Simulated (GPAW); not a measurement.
# Collinear magnetic orders of 1 ML Cr on Cu(111), hcp site, 2 substrate layers with GPAW, part 2 of 2

Aim: find out whether 1 ML Cr on Cu(111), hcp site, 2 substrate layers carries moments, and which collinear order costs least.

GPAW 26.7.0; PBE; plane waves with GPAW's PAW setups, scalar-relativistic.

So far. Step 2 (Run 1 (ferro +)): After 42 cycles the seed has died away: no moment is left.

## 3. Start 2: antiferro q=(0,1/2,0) +-

Another pattern of signs weighs the neighbour shells otherwise.

This order needs a doubled cell of 6 atoms. Its mesh is chosen so that both cells sample the same points.

The input, order2.py:

```python
import json
import numpy as np
from ase import Atoms
from ase.parallel import paropen, parprint
from gpaw import GPAW

atoms = Atoms(['Cu', 'Cu', 'Cu', 'Cu', 'Cr', 'Cr'],
    cell=[[2.556191, 0.0, 0.0],
         [-2.556192, 4.427452, 0.0],
         [0.0, 0.0, 18.176575]],
    scaled_positions=[[0.0, 0.0, 0.385111],
         [0.0, 0.5, 0.385111],
         [0.666667, 0.1666665, 0.499936],
         [0.666667, 0.6666665, 0.499936],
         [0.0, 0.0, 0.614889],
         [0.0, 0.5, 0.614889]],
    pbc=True,
    magmoms=[0.0, 0.0, 0.0, 0.0, 2.5, -2.5])
atoms.calc = GPAW(mode={'name': 'pw', 'ecut': 550},
    xc='PBE',
    kpts={'size': (12, 6, 1), 'gamma': True},
    occupations={'name': 'fermi-dirac', 'width': 0.1},
    convergence={'density': 1e-05, 'energy': 1e-05},
    maxiter=200,
    symmetry={'tolerance': 1e-4},
    txt='order2.txt')
e = atoms.get_potential_energy(force_consistent=True)
res = {'free_energy': e, 'energy_sigma0': atoms.get_potential_energy(), 'fermi_energy': atoms.calc.get_fermi_level()}
res['moments'] = atoms.get_magnetic_moments().tolist()
res['total'] = atoms.get_magnetic_moment()
parprint('site moments (muB):', np.round(res['moments'], 3))
parprint(f"total moment: {res['total']:.3f} muB")
parprint(f'free energy: {e:.6f} eV')
atoms.calc.write('order2.gpw')
with paropen('results.json', 'w') as f:
    json.dump(res, f)
```

Launch:

```bash
$ OMP_NUM_THREADS=1 mpirun -n 2 gpaw python order2.py > order2.log
```

Numbers of over 12 decimals in the logs are rounded to 6 here.

The log of the run:

```text
site moments (muB): [ 0.004 -0.004  0.017 -0.017  2.435 -2.434]
total moment: 0.000 muB
free energy: -29.781847 eV

--- order2.txt ---
Input parameters:
  mode=PW(ecut=550),
  convergence={'density': 1e-05, 'energy': 1e-05},
  kpts=MonkhorstPack(size=(12, 6, 1), gamma=True),
  maxiter=200,
  occupations=Occupations(name='fermi-dirac', width=0.1),
  symmetry=Symmetry(tolerance=0.0001),
  xc=XC(name='PBE')

Diagonalizing LCAO Hamiltonian
Converting LCAO to pw mode

        Cr
          Cr
            Cu
              Cu

        Cu
          Cu

Atoms  # Å, Bohr magnetons
|   | symbol |         x |        y |         z |    initial magnetic moments |
|---|--------|-----------|----------|-----------|-----------------------------|
| 0 |     Cu |  0.000000 | 0.000000 |  6.999999 | ( 0.0000,  0.0000,  0.0000) |
| 1 |     Cu | -1.278096 | 2.213726 |  6.999999 | ( 0.0000,  0.0000,  0.0000) |
| 2 |     Cu |  1.278097 | 0.737908 |  9.087124 | ( 0.0000,  0.0000,  0.0000) |
| 3 |     Cu |  0.000001 | 2.951634 |  9.087124 | ( 0.0000,  0.0000,  0.0000) |
| 4 |     Cr |  0.000000 | 0.000000 | 11.176576 | ( 0.0000,  0.0000,  2.5000) |
| 5 |     Cr | -1.278096 | 2.213726 | 11.176576 | ( 0.0000,  0.0000, -2.5000) |

Unit cell  # Å
| periodic |         x |        y |         z |   lengths |     angles |
|----------|-----------|----------|-----------|-----------|------------|
|      yes |  2.556191 | 0.000000 |  0.000000 |  2.556191 |  90.000000 |
|      yes | -2.556192 | 4.427452 |  0.000000 |  5.112382 |  90.000000 |
|      yes |  0.000000 | 0.000000 | 18.176575 | 18.176575 | 120.000014 |

Number of symmetries: 1

BZ-sampling:
  Number of BZ points: 72
  Number of IBZ points: 38

  Monkhorst-Pack size: [12, 6, 1]
  Monkhorst-Pack shift: [0.041667, 0.083333, 0.0]

Plane wave coefficients: 6070
Cutoff: 550.0 eV

Spin-components: 2 (collinear spins)
Bands:           38
Projectors:      36
Spin-degeneracy: 1
Datatype:        complex128

Parallelization:
  kpt:    2
  domain: 1
  band:   1

Density:
  Valence electrons: 56.0
  Components: 2
  Grid points: [ 14  28 100]
  Charge: 0.0  # |e|

Potential:
  Grid points: [ 14  28 100]

[... setups left out ...]
Reference energy: -237250.562264  # eV

eigensolver:
  PPCG
  Converge bands: occupied
  niter=2

density mixing:
  MSR1-Mixer
  Pratt-step length: 0.05
  Maximum mixing coefficient: 0.75
  Old densities: 10
  SVD Regularization: 0.005
  Good broyden scale: 1.0
  Trust region scale: 1.0
  Backstep threshold: 4.0
  History deletion threshold: 6.0
  Fourier metric: weight=20.0, sigma=0.015

occupation numbers:
  Fermi-Dirac:
    width: 0.1000  # eV

poisson solver:
  ecut: 4400.0  # eV

xc functional:
  name: PBE with 2 nearest neighbor stencil

convergence criteria:
- Maximum integral of absolute [dens]ity change: 1e-05 electrons / valence electron
- Maximum [total energy] change in last 3 cyles: 1e-05 eV / valence electron
- Maximum integral of absolute [eigenst]ate change: 4e-08 eV^2 / valence electron
maximum number of iterations: 200

SCF iterations
|iter     |      energy | eigst |  dens |  magmom |
|---------|-------------|-------|-------|---------|
|iter:   1|       0s |  -76.162369 | +0.40 |       |  -0.0000|
|iter:   2|      23s | -133.789886 | +1.47 | -0.28 |  +0.0000|
|iter:   3|      47s |  -42.234887 | +0.70 | -0.34 |  -0.0000|
|iter:   4|      70s |  -30.739898 | +0.79 | -0.60 |  +0.0000|
|iter:   5|      93s |  -32.687751 | +0.28 | -0.74 |  +0.0000|
|iter:   6|     117s |  -29.972531 | -0.72 | -0.84 |  -0.0000|
|iter:   7|     140s |  -30.341014 | -1.66 | -1.33 |  -0.0000|
|iter:   8|     163s |  -29.805876 | -1.64 | -1.29 |  -0.0000|
|iter:   9|     187s |  -29.743087 | -2.03 | -1.47 |  -0.0000|
|iter:  10|     210s |  -29.631901 | -2.21 | -1.52 |  -0.0000|
[... 13 iterations left out ...]
|iter:  24|     535s |  -29.701407 | -4.48 | -2.94 |  +0.0016|
|iter:  25|     558s |  -29.701243 | -4.95 | -3.03 |  +0.0012|
|iter:  26|     581s |  -29.701242c| -5.78 | -3.66 |  +0.0009|
|iter:  27|     605s |  -29.701239c| -6.41 | -3.98 |  +0.0007|
|iter:  28|     628s |  -29.701239c| -6.76 | -4.30 |  +0.0005|
|iter:  29|     651s |  -29.701239c| -7.05 | -4.48 |  +0.0005|
|iter:  30|     675s |  -29.701226c| -7.35 | -4.56 |  +0.0004|
|iter:  31|     698s |  -29.701239c| -7.70c| -4.37 |  +0.0003|
|iter:  32|     709s |  -29.701238c| -7.59c| -4.99 |  +0.0003|
|iter:  33|     719s |  -29.701237c| -7.70c| -5.05c|  +0.0002|

Converged in 33 steps
Energy contributions relative to reference atoms: (reference = -237250.562264)

Energy contributions:
  Kinetic:         -63.193035
  Coulomb:          44.875524
  Zero:              0.452076
  External:          0.000000
  Xc:              -11.755192
  Entropy:          -0.161221
  Spinorbit:         0.000000
  ----------------------------
  Free energy:     -29.781847
  Extrapolated:    -29.701237

dipole moment: (-7.978808, -22.569052, -0.034379)  # |e|*Ang

Total magnetic moment: (0.000000, 0.000000, 0.000224)

Local magnetic moments
|        x |        y |         z |
|----------|----------|-----------|
| 0.000000 | 0.000000 |  0.003520 |  # Cu   0
| 0.000000 | 0.000000 | -0.003520 |  # Cu   1
| 0.000000 | 0.000000 |  0.016995 |  # Cu   2
| 0.000000 | 0.000000 | -0.016987 |  # Cu   3
| 0.000000 | 0.000000 |  2.434580 |  # Cr   4
| 0.000000 | 0.000000 | -2.434412 |  # Cr   5

Fermi level: 0.086
Eigenvalues  # (at kpt = [-0.000, 0.000, 0.000])
| band index |      eig [eV] | occ [0-1] |      eig [eV] | occ [0-1] |
|------------|---------------|-----------|---------------|-----------|
|          0 |        -8.393 |     1.000 |        -8.392 |     1.000 |
|        ... |               |           |               |           |
|         21 |        -1.627 |     1.000 |        -1.627 |     1.000 |
|         22 |        -1.627 |     1.000 |        -1.627 |     1.000 |
|         23 |        -1.313 |     1.000 |        -1.313 |     1.000 |
|         24 |        -1.246 |     1.000 |        -1.246 |     1.000 |
|         25 |        -1.045 |     1.000 |        -1.045 |     1.000 |
|         26 |        -0.324 |     0.984 |        -0.323 |     0.984 |
|         27 |        -0.048 |     0.792 |        -0.048 |     0.792 |
|         28 |         0.059 |     0.566 |         0.059 |     0.566 |
|         29 |         0.310 |     0.096 |         0.311 |     0.095 |
|         30 |         0.404 |     0.040 |         0.404 |     0.040 |
|         31 |         1.223 |     0.000 |         1.223 |     0.000 |
|         32 |         1.716 |     0.000 |         1.717 |     0.000 |
|         33 |         2.245 |     0.000 |         2.245 |     0.000 |
|         34 |         2.657 |     0.000 |         2.657 |     0.000 |
|         35 |         2.828 |     0.000 |         2.828 |     0.000 |
|         36 |         3.317 |     0.000 |         3.317 |     0.000 |
|         37 |         4.406 |     0.000 |         4.406 |     0.000 |

No gap
No difference between direct/indirect transitions
```

Elapsed: 13 min, on 2 MPI ranks of Arm Neoverse N1, shared host; peak memory 0.87 GiB.

Spin moment in the augmentation sphere by atom:

| atom | spin moment in the augmentation sphere (μB) |
| --- | --- |
| Cu1 | 0.00 |
| Cu2 | 0.00 |
| Cu3 | 0.02 |
| Cu4 | -0.02 |
| Cr5 | 2.43 |
| Cr6 | -2.43 |

Numbers from this step:

```yaml
magnetization: 0 μB
final_state: antiferromagnetic
```

It lies 203 meV a seeded atom under the first start, and its largest moment is 2.43 μB against 1.7e-4 μB.

## 4. Run 3 (no spin polarisation)

A run without seeds gives the energy of the state without moments.

The input, nospin.py:

```python
import json
import numpy as np
from ase import Atoms
from ase.parallel import paropen, parprint
from gpaw import GPAW

atoms = Atoms(['Cu', 'Cu', 'Cr'],
    cell=[[2.556191, 0.0, 0.0],
         [-1.278096, 2.213726, 0.0],
         [0.0, 0.0, 18.176575]],
    scaled_positions=[[0.0, 0.0, 0.385111],
         [0.666667, 0.333333, 0.499936],
         [0.0, 0.0, 0.614889]],
    pbc=True)
atoms.calc = GPAW(mode={'name': 'pw', 'ecut': 550},
    xc='PBE',
    kpts={'size': (12, 12, 1), 'gamma': True},
    occupations={'name': 'fermi-dirac', 'width': 0.1},
    convergence={'density': 1e-05, 'energy': 1e-05},
    maxiter=200,
    symmetry={'tolerance': 1e-4},
    txt='nospin.txt')
e = atoms.get_potential_energy(force_consistent=True)
res = {'free_energy': e, 'energy_sigma0': atoms.get_potential_energy(), 'fermi_energy': atoms.calc.get_fermi_level()}
parprint(f'free energy: {e:.6f} eV')
atoms.calc.write('nospin.gpw')
with paropen('results.json', 'w') as f:
    json.dump(res, f)
```

Launch:

```bash
$ OMP_NUM_THREADS=1 mpirun -n 2 gpaw python nospin.py > nospin.log
```

The log of the run:

```text
free energy: -14.688298 eV

--- nospin.txt ---
Input parameters:
  mode=PW(ecut=550),
  convergence={'density': 1e-05, 'energy': 1e-05},
  kpts=MonkhorstPack(size=(12, 12, 1), gamma=True),
  maxiter=200,
  occupations=Occupations(name='fermi-dirac', width=0.1),
  symmetry=Symmetry(tolerance=0.0001),
  xc=XC(name='PBE')

Diagonalizing LCAO Hamiltonian
Converting LCAO to pw mode

       Cr

           Cu

       Cu

[...]
|          0 |        -8.488 |     2.000 |
|        ... |               |           |
|          8 |        -2.390 |     2.000 |
|          9 |        -2.390 |     2.000 |
|         10 |        -2.188 |     2.000 |
|         11 |        -1.773 |     2.000 |
[...]
|         17 |         1.372 |     0.000 |
|         18 |         1.372 |     0.000 |
|         19 |         4.339 |     0.000 |
|         20 |         5.046 |     0.000 |

No gap
No difference between direct/indirect transitions

[key lines of the parts left out:]
Free energy:     -14.688298
Converged in 16 steps
dipole moment: (-4.012565, -11.328825, -0.043845)  # |e|*Ang
Fermi level: -0.049
```

Run time: 28 s. Hardware: 2 MPI ranks; peak memory 0.4 GiB; 56 s of CPU time.

Numbers from this step:

- final state: non-magnetic (no spin polarisation)

It ends in the same state without moments as the first start; the 2.0e-6 meV between them is numerical noise.

## 5. The states side by side

These are free energies at a smearing of 0.1 eV, so its entropy term is in the differences. They are divided by the number of seeded atoms, so that cells of unlike size compare. Wavevectors q in the names are fractions of the reciprocal vectors of the first run's cell.

Orders:

| start | final state | typed order kept | energy over the lowest (meV a seeded atom) | largest site moment (μB) | net moment (μB a primitive cell) | mesh matched | CPU time (s) |
| --- | --- | --- | --- | --- | --- | --- | --- |
| ferro + | non-magnetic | no | 202.6 | 1.71e-4 | 2.47e-4 | yes | 278 |
| antiferro q=(0,1/2,0) +- | antiferromagnetic | yes | 0 | 2.435 | 1.12e-4 | yes | 1510 |
| no spin polarisation | non-magnetic | - | 202.6 | 0 | 0 | yes | 56.05 |

## 6. What came out

- lowest state found: antiferromagnetic (typed antiferro q=(0,1/2,0) +-)
- largest site moment: 2.43 μB
- next state: non-magnetic, 203 meV a seeded atom higher
- energy gained by spin polarisation: 203 meV a seeded atom

**Reading.** The lowest state found is antiferromagnetic, reached from the start antiferro q=(0,1/2,0) +-, with moments up to 2.43 μB. 1 start left the typed pattern (a sign turned or a seeded moment died), so such an energy belongs to the state reached, not the one typed. Only 3 starts are shown; other collinear patterns, canted and longer-period orders are not.

[Logs and program files are shortened in this print: banners, set-up blocks, solver, clock and traceback lines can be left out without a mark of their own.]

[Logs are printed without paths, hosts, clocks, repeated set-up lines and the standing remarks that a program may print on its own settings, such as how far it seeks lower states.]

[Hosts, paths, dates, database ids (printed as entryN), source tags and the programs' standing remarks are cut or masked in the printed files.]

[Where a cell is said to come from a database of computed structures, the database is the Materials Project.]
